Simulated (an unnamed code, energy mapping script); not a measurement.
# TiBr2 in the CdI2 structure: exchange couplings from total energies

How strongly do the moments of TiBr2 in the CdI2 structure couple under PBE+25 % on-site EXX? The plan is to run several orders and fit a Heisenberg model.

Method: PBE with 25 % exact exchange on Ti d, ortho-atomic projectors; plane waves, collinear spin, no spin–orbit coupling, in the unnamed code.

## Step 1: Starting point

It takes space group P-3m1 (No. 164, trigonal). Conventional cell: a = 3.921 Å, b = 3.921 Å, c = 6.149 Å, α = 90.00°, β = 90.00°, γ = 120.00°. Nearest to Ti lie 6 Br at 2.72 Å. Nearest to Br lie 3 Ti at 2.72 Å. CdI2 prototype, lattice guessed from radii. Farther neighbours and most contacts between anions are not listed.

Coordinates:

```cif
data_structure
_symmetry_space_group_name_H-M 'P 1'
_symmetry_Int_Tables_number 1
_cell_length_a 3.9210
_cell_length_b 3.9210
_cell_length_c 6.1485
_cell_angle_alpha 90.000
_cell_angle_beta 90.000
_cell_angle_gamma 120.000
_cell_volume 81.86
loop_
_atom_site_label
_atom_site_type_symbol
_atom_site_fract_x
_atom_site_fract_y
_atom_site_fract_z
_atom_site_occupancy
Ti1 Ti 0.00000 0.00000 0.00000 1
Br2 Br 0.33333 0.66667 0.24615 1
Br3 Br 0.66667 0.33333 0.75385 1
```

This cell was built for the study (CdI2 prototype, lattice guessed from radii), not taken from an experiment; the compound need not form in this structure.

The cell was relaxed beforehand in the unnamed code under PBE with U = 2.4 eV on Ti d, ortho-atomic projectors, D3(BJ) dispersion, from parallel moments.

Exact exchange inside the open shell alone is meant to stand in for a hybrid functional at about the cost of a +U run; the other states stay uncorrected.

## Step 2: Order 1: parallel, cell A of 6 atoms

The parallel order is the zero of energy for this cell and mesh.

Contents of input.yaml:

```yaml
crystal:
  lattice:
    - [-3.920974148, 0.0, 0.0]
    - [0.0, 0.0, -6.148506263]
    - [0.0, -6.79132644, 0.0]
  atoms:
    - { symbol: Ti, position: [0.5, 0.0, 0.5], spin: 1.0 }
    - { symbol: Ti, position: [0.0, 0.0, 0.0], spin: 1.0 }
    - { symbol: Br, position: [0.500000001, 0.753848552, 0.166666666] }
    - { symbol: Br, position: [0.0, 0.753848552, 0.666666666] }
    - { symbol: Br, position: [0.0, 0.246151448, 0.333333334] }
    - { symbol: Br, position: [0.499999999, 0.246151448, 0.833333334] }
magnetization:
  spin_polarized: true
kpoints:
  mp_grid: { grid: [6, 4, 4] }
hamiltonian:
  xc: pbe
  hubbard:
    sites: [{ species: Ti, l: d, exx: { coeff: 0.25 } }]
    projectors: ortho-atomic
scf:
  occupations: { method: fermi_dirac, width: 0.05 }
output:
  eigenvalues: true
```

Started as:

```
dft run input.yaml --threads 4 --pin off --max-ram 8192MiB --backend cpu --events-out ev --progress --plain --runs-dir out
```

Numbers of over 12 decimals in the logs are rounded to 6 here.

The program printed:

```text
Engine: dft, aarch64-unknown-linux-gnu
Pseudopotentials: kind: paw
Pseudopotential: Ti, paw, valence charge 12, recommended cutoff 420 eV (normal), Ti.paw
Pseudopotential: Br, paw, valence charge 7, recommended cutoff 420 eV (normal), Br.paw
Functional definition: PBE
  parameter kappa = 0.804
  parameter beta = 0.066725
  exchange = pbe_x(kappa = kappa, mu = beta*pi^2/3)
  correlation = pbe_c(beta = beta)
Crystal: 6 atoms, lattice volume = 163.726 Å³
Basis set: ecut = 420 eV, 3215 PW (Γ)
Bands: 33, of which v1, the nominal top of the filled ones, is band 26 counted from 1 (25 counted from 0)
Symmetry: 8 space group operations
Space group: P-3m1 (ITA 164), of the structure as read, at distance tolerance 5.5e-5 Å
Magnetic group: BNS 164.85 (UNI 1315), of the structure as read, at distance tolerance 5.5e-5 Å
k-points: 40 of 96
Non-local potential: Ti, projectors of the file, l = 0: 3, l = 1: 2, l = 2: 3, l = 3: 1
Non-local potential: Br, projectors of the file, l = 0: 2, l = 1: 2, l = 2: 2
PAW form: soft (Blöchl's): semilocal exchange-correlation on the pseudo side does not see the compensation charge
PAW one-centre angular grid: Ti, 590 points (default); XC on 64 Gauss nodes
PAW one-centre angular grid: Br, 110 points (default); XC on 64 Gauss nodes
Initial density: superposition of atomic densities (chi_scale 0.1, normalization cell, long waves kept (reshape's long-wave potential 0.09 eV rms))
Starting moments: Σ|m| = 2 μB on 2 of 6 sites
Initial wavefunctions: pseudopotential atomic-orbital guess
Functional: x = pbe(κ = 0.804, μ = 0.219515), c = pbe(β = 0.066725)
SCF iter   1: F=—  HF=-16135.895228 eV  |F-HF|=—  |Δ(HF+E_count)|=         —  Δρ=8.28e-2 (↑8.28e-2 ↓2.77e-2)  dr2=4.13e1  dr2_m=1.61e0  M=4.000 μB ∫|m|=4.526 μB  β_m=1.00  ethr=3.10e-3  ⟨swp⟩=8.1  Hψ=12417  notcnv=0
preconditioner: auto → Kerker (q_TF=auto, 2.254 Å⁻¹)  [metal: Δε(μ)=0.003 eV  Ē_g=5.984 eV  σ=0.050 eV  W_gap=0.02  n_scr=38 (ndim 8)  ℏωp=17.4 eV  f_vac=0.015  D(μ)=11.75/eV (n_scr^D=136)]
spin=Collinear: Kerker preconditioning applied to the charge; magnetization (m = ρ↑ − ρ↓) channel mixes plain (no charge-response kernel on spin).
SCF iter   2: F=—  HF=-16131.931494 eV  |F-HF|=—  |Δ(HF+E_count)|=    3.96e0  Δρ=2.34e-2 (↑2.34e-2 ↓1.67e-2)  dr2=6.75e0  dr2_m=1.06e-1  M=4.000 μB ∫|m|=4.378 μB  β_m=1.00  ethr=3.10e-3  ⟨swp⟩=3.3  Hψ=6490  notcnv=0
SCF iter   3: F=—  HF=-16131.937927 eV  |F-HF|=—  |Δ(HF+E_count)|=   6.43e-3  Δρ=1.92e-2 (↑1.92e-2 ↓9.03e-3)  dr2=2.63e0  dr2_m=7.18e-2  M=4.000 μB ∫|m|=4.288 μB  β_m=1.00  ethr=3.10e-3  ⟨swp⟩=2.9  Hψ=4544  notcnv=0
SCF iter   4: F=—  HF=-16132.316463 eV  |F-HF|=—  |Δ(HF+E_count)|=   3.79e-1  Δρ=1.73e-2 (↑1.73e-2 ↓9.95e-3)  dr2=1.13e0  dr2_m=3.93e-2  M=4.000 μB ∫|m|=4.146 μB  β_m=0.30  ethr=3.10e-3  ⟨swp⟩=4.7  Hψ=7136  notcnv=0  defer=71
SCF iter   5: F=—  HF=-16132.483943 eV  |F-HF|=—  |Δ(HF+E_count)|=   1.67e-1  Δρ=6.40e-3 (↑6.40e-3 ↓4.32e-3)  dr2=2.07e-1  dr2_m=8.47e-3  M=4.000 μB ∫|m|=4.168 μB  β_m=1.00  ethr=2.18e-3  ⟨swp⟩=3.3  Hψ=4344  notcnv=0  defer=111
SCF iter   6: F=—  HF=-16132.738331 eV  |F-HF|=—  |Δ(HF+E_count)|=   2.54e-1  Δρ=6.07e-3 (↑6.07e-3 ↓3.03e-3)  dr2=1.67e-1  dr2_m=5.38e-3  M=4.000 μB ∫|m|=4.182 μB  β_m=1.00  ethr=3.98e-4  ⟨swp⟩=3.7  Hψ=6366  notcnv=0  defer=111
SCF iter   7: F=—  HF=-16132.841641 eV  |F-HF|=—  |Δ(HF+E_count)|=   1.03e-1  Δρ=2.34e-3 (↑2.16e-3 ↓2.34e-3)  dr2=4.08e-2  dr2_m=8.33e-5  M=4.000 μB ∫|m|=4.154 μB  β_m=0.30  ethr=3.22e-4  ⟨swp⟩=3.5  Hψ=4239  notcnv=0  defer=111
SCF iter   8: F=—  HF=-16132.918781 eV  |F-HF|=—  |Δ(HF+E_count)|=   7.71e-2  Δρ=1.53e-3 (↑1.53e-3 ↓8.45e-4)  dr2=4.79e-3  dr2_m=8.65e-4  M=4.000 μB ∫|m|=4.138 μB  β_m=0.30  ethr=7.85e-5  ⟨swp⟩=3.4  Hψ=5540  notcnv=0  defer=109
Mixer restart at iter 8: flushing history
spin-set hold released at iteration 8 (site moments contracting): the magnetisation degrees of freedom join the quasi-Newton model from the next iteration; the mixer history was flushed
SCF iter   9: F=—  HF=-16132.958300 eV  |F-HF|=—  |Δ(HF+E_count)|=   3.95e-2  Δρ=7.85e-4 (↑7.85e-4 ↓6.12e-4)  dr2=1.55e-3  dr2_m=3.73e-4  M=4.000 μB ∫|m|=4.133 μB  β_m=0.65  ethr=9.22e-6  ⟨swp⟩=2.5  Hψ=4946  notcnv=0  defer=109
[...]
SCF iter  11: F=—  HF=-16133.010174 eV  |F-HF|=—  |Δ(HF+E_count)|=   1.62e-3  Δρ=5.04e-4 (↑5.04e-4 ↓9.18e-5)  dr2=2.69e-4  dr2_m=9.87e-5  M=4.000 μB ∫|m|=4.111 μB  β_m=0.89  ethr=1.15e-6  ⟨swp⟩=2.4  Hψ=4569  notcnv=0  defer=109
SCF iter  12: F=—  HF=-16133.011218 eV  |F-HF|=—  |Δ(HF+E_count)|=   1.04e-3  Δρ=9.72e-5 (↑9.72e-5 ↓3.62e-5)  dr2=2.05e-5  dr2_m=3.78e-6  M=4.000 μB ∫|m|=4.107 μB  β_m=0.95  ethr=5.17e-7  ⟨swp⟩=2.5  Hψ=4737  notcnv=0  defer=113
SCF iter  13: F=—  HF=-16133.011233 eV  |F-HF|=—  |Δ(HF+E_count)|=   1.49e-5  Δρ=1.78e-5 (↑1.78e-5 ↓1.24e-5)  dr2=1.79e-6  dr2_m=9.76e-8  M=4.000 μB ∫|m|=4.108 μB  β_m=0.97  ethr=3.95e-8  ⟨swp⟩=2.5  Hψ=4745  notcnv=0  defer=113
SCF iter  14: F=—  HF=-16133.011234 eV  |F-HF|=—  |Δ(HF+E_count)|=   1.71e-6  Δρ=5.39e-6 (↑5.39e-6 ↓4.03e-6)  dr2=1.76e-7  dr2_m=5.86e-9  M=4.000 μB ∫|m|=4.108 μB  β_m=0.99  ethr=3.44e-9  ⟨swp⟩=2.2  Hψ=4130  notcnv=0  defer=113
SCF iter  15: F=-16133.011235 eV  HF=-16133.011235 eV  |F-HF|=1.91e-8  |Δ(HF+E_count)|=   1.36e-7  Δρ=2.17e-6 (↑2.17e-6 ↓1.04e-6)  dr2=1.30e-8  dr2_m=1.63e-9  M=4.000 μB ∫|m|=4.108 μB  ethr=1.92e-10  ⟨swp⟩=7.9  Hψ=9684  notcnv=0
SCF 1 converged in 15 iterations: F = -16133.011235 eV  dr2 = 1.30e-8
  greatest PAW one-centre occupation: 0.999 electrons in one spin orbital (limit 2), on the Ti atom at site 1 (counted from 0), in its partial waves of l = 0
Symmetry: 2 space group operations
k-points: 52 of 96
Initial density: read from a saved state, or passed on in memory by an earlier SCF of this step, an earlier step, the calling program or the single point that the run made first
Starting moments: Σ|m| = 2 μB on 2 of 6 sites; this step starts from the density that it was given
Initial wavefunctions: those read from a saved state, or passed on in memory by an earlier step or the calling program
iter 1 solved again at ethr=2.47e-11 eV; its pass at ethr=1.92e-6 eV (dr2=1.29e-8 eV) is discarded
SCF iter   1: F=—  HF=-16133.011235 eV  |F-HF|=—  |Δ(HF+E_count)|=         —  Δρ=2.21e-6 (↑2.21e-6 ↓1.07e-6)  dr2=1.28e-8  dr2_m=1.66e-9  M=4.000 μB ∫|m|=4.108 μB  ethr=2.47e-11  ⟨swp⟩=1.0  Hψ=18523  notcnv=0
preconditioner: auto → Resta (q_TF=auto, 2.254 Å⁻¹)  ε∞=4.4  [insulator: Δε(μ)=2.289 eV  Ē_g=9.396 eV  σ=0.050 eV  W_gap=1.00  n_scr=38 (ndim 8)  ℏωp=17.4 eV  f_vac=0.036  D(μ)=0.00/eV (n_scr^D=0)  ε∞_Penn≈4.4]
spin=Collinear: Resta preconditioning applied to the charge; magnetization (m = ρ↑ − ρ↓) channel mixes plain (no charge-response kernel on spin).
SCF iter   2: F=—  HF=-16133.008810 eV  |F-HF|=—  |Δ(HF+E_count)|=   2.42e-3  Δρ=7.21e-4 (↑7.21e-4 ↓6.13e-4)  dr2=1.41e-3  dr2_m=3.29e-5  M=4.000 μB ∫|m|=4.109 μB  ethr=1.92e-6  ⟨swp⟩=1.0  Hψ=17248  notcnv=0
SCF iter   3: F=—  HF=-16133.011244 eV  |F-HF|=—  |Δ(HF+E_count)|=   2.43e-3  Δρ=6.74e-5 (↑6.74e-5 ↓4.75e-5)  dr2=4.66e-5  dr2_m=7.33e-7  M=4.000 μB ∫|m|=4.108 μB  ethr=1.92e-6  ⟨swp⟩=1.0  Hψ=8258  notcnv=0
SCF iter   4: F=—  HF=-16133.011233 eV  |F-HF|=—  |Δ(HF+E_count)|=   1.06e-5  Δρ=9.72e-6 (↑9.72e-6 ↓5.52e-6)  dr2=3.95e-7  dr2_m=2.19e-8  M=4.000 μB ∫|m|=4.108 μB  ethr=9.79e-8  ⟨swp⟩=1.0  Hψ=7371  notcnv=0
an SCF along what the orbitals of the run's state read of its open shells (or to have them read: on a GPU, or by another smearing), with 6 of the crystal's symmetry operations given up (52 k-points in place of 40), reached no lower state that the run goes on to. This is no proof of a minimum
SCF converged after 15 iterations
Magnetization: 4.0000 μB (28.0000 up, 24.0000 down)
Absolute magnetization: 4.1035 μB (∫|ρ↑−ρ↓|, with the PAW one-centre terms)
Spin contamination: 0.0087 ħ² per cell (⟨S²⟩ above its minimum at these occupations)
Per-site moments (μB) at R_I (Å): [(1.627672, 1.123277), (1.627672, 1.123277), (0.000719443, 1.123277), (0.000719443, 1.123277), (0.000719443, 1.123277), (0.000719443, 1.123277)]
Free energy (F): -16133.011235 eV
Harris-Foulkes:  -16133.011235 eV  (|F-HF|=1.91e-8)
Internal energy: -16133.011235 eV  (E = F + TS)
E sigma→0 (E₀):  -16133.011235 eV
Fermi energy:    7.138585 eV
--- Per-component energies (eV) ---
  E_band       = -529.433968
  E_kinetic    = 1078.022247
  E_local      = -3760.715307  (includes V_loc(G=0)·N_el)
  E_nonlocal   = 308.389731
  E_hartree    = 1448.021952
  E_xc         = -1252.066806
  E_vxc        = -656.708118  (∫ρ·V_xc dr)
  E_hubbard    = 4.646884  (on-site DFT+U / exact-exchange correction)
  E_vhub       = -0.715208  (the Hubbard potential's part of the band-sum identity)
  E_paw        = -11086.345028  (= ΣΔE_a)
  E_vpaw       = -393.752138  (= ΣTr[D̂ρ^β])
  E_aug_tail   = 0.000268  (compensation charges beyond the density's cutoff)
  E_ewald      = -2872.965176
  E_smearing   = -0.000000  (= −TS)
  E_closure    = -0.000000  (closes the sum)
  Σ components = -16133.011235   (vs F -16133.011235, Δ=0.00e0)
--- On-site exact exchange (per corrected site; eV) ---
  site 0 (l=d): alpha=0.2500 dc=exchange radial=all-electron (raw norm 1.0000)  F^k = [15.9636, 7.0666, 4.3399, 0.0000]  J_bar=0.8147  alpha(F0-J_bar)=3.7872
           E_x^HF=-18.051375  E_dc=-27.345142  alpha(E_x^HF-E_dc)=2.323442
  site 1 (l=d): alpha=0.2500 dc=exchange radial=all-electron (raw norm 1.0000)  F^k = [15.9636, 7.0666, 4.3399, 0.0000]  J_bar=0.8147  alpha(F0-J_bar)=3.7872
           E_x^HF=-18.051375  E_dc=-27.345142  alpha(E_x^HF-E_dc)=2.323442
--- Band table (eV; the first three rows and the last of 80) ---
  k-point 0 ↑: bands = [... 22 lower, 3.5423, 3.8490, 5.1302, 5.1303, 5.2170, 5.9625, 8.3360, 8.7287, ... 3 higher]
  k-point 1 ↑: bands = [... 22 lower, 3.3540, 3.7634, 5.2029, 5.2311, 5.3009, 5.8661, 8.5980, 8.7654, ... 3 higher]
  k-point 2 ↑: bands = [... 22 lower, 3.4444, 3.4444, 5.2418, 5.2418, 5.6141, 5.6141, 8.6950, 8.6950, ... 3 higher]
  k-point 39 ↓: bands = [... 22 lower, 2.9855, 2.9855, 8.3561, 8.3561, 9.6313, 9.6313, 9.9295, 9.9295, ... 3 higher]
Occupation matrices written to <dir>
```

The job ended after 40 s (4 threads of Arm Neoverse V2, shared host; peak memory 1.5 GiB; 2.6 min of CPU time).

Reading the cycles: dr2 is the Hartree energy of the density residual (eV), the measure of convergence; HF is the Harris–Foulkes estimate of the energy, which meets the free energy F at convergence.

Spin moment in the sphere by atom:

| atom | spin moment in the sphere (μB) |
| --- | --- |
| Ti1 | 1.63 |
| Ti2 | 1.63 |
| Br3 | 0.00 |
| Br4 | 0.00 |
| Br5 | 0.00 |
| Br6 | 0.00 |

The run ends ferromagnetic.

(Continued in part 2 of 2.)

[Logs and program files are shortened in this print: banners, set-up blocks, solver, clock and traceback lines can be left out without a mark of their own.]

[Logs are printed without paths, hosts, clocks, repeated set-up lines and the standing remarks that a program may print on its own settings, such as how far it seeks lower states.]

[Hosts, paths, dates, database ids (printed as entryN), source tags and the programs' standing remarks are cut or masked in the printed files.]

[Where a cell is said to come from a database of computed structures, the database is the Materials Project.]
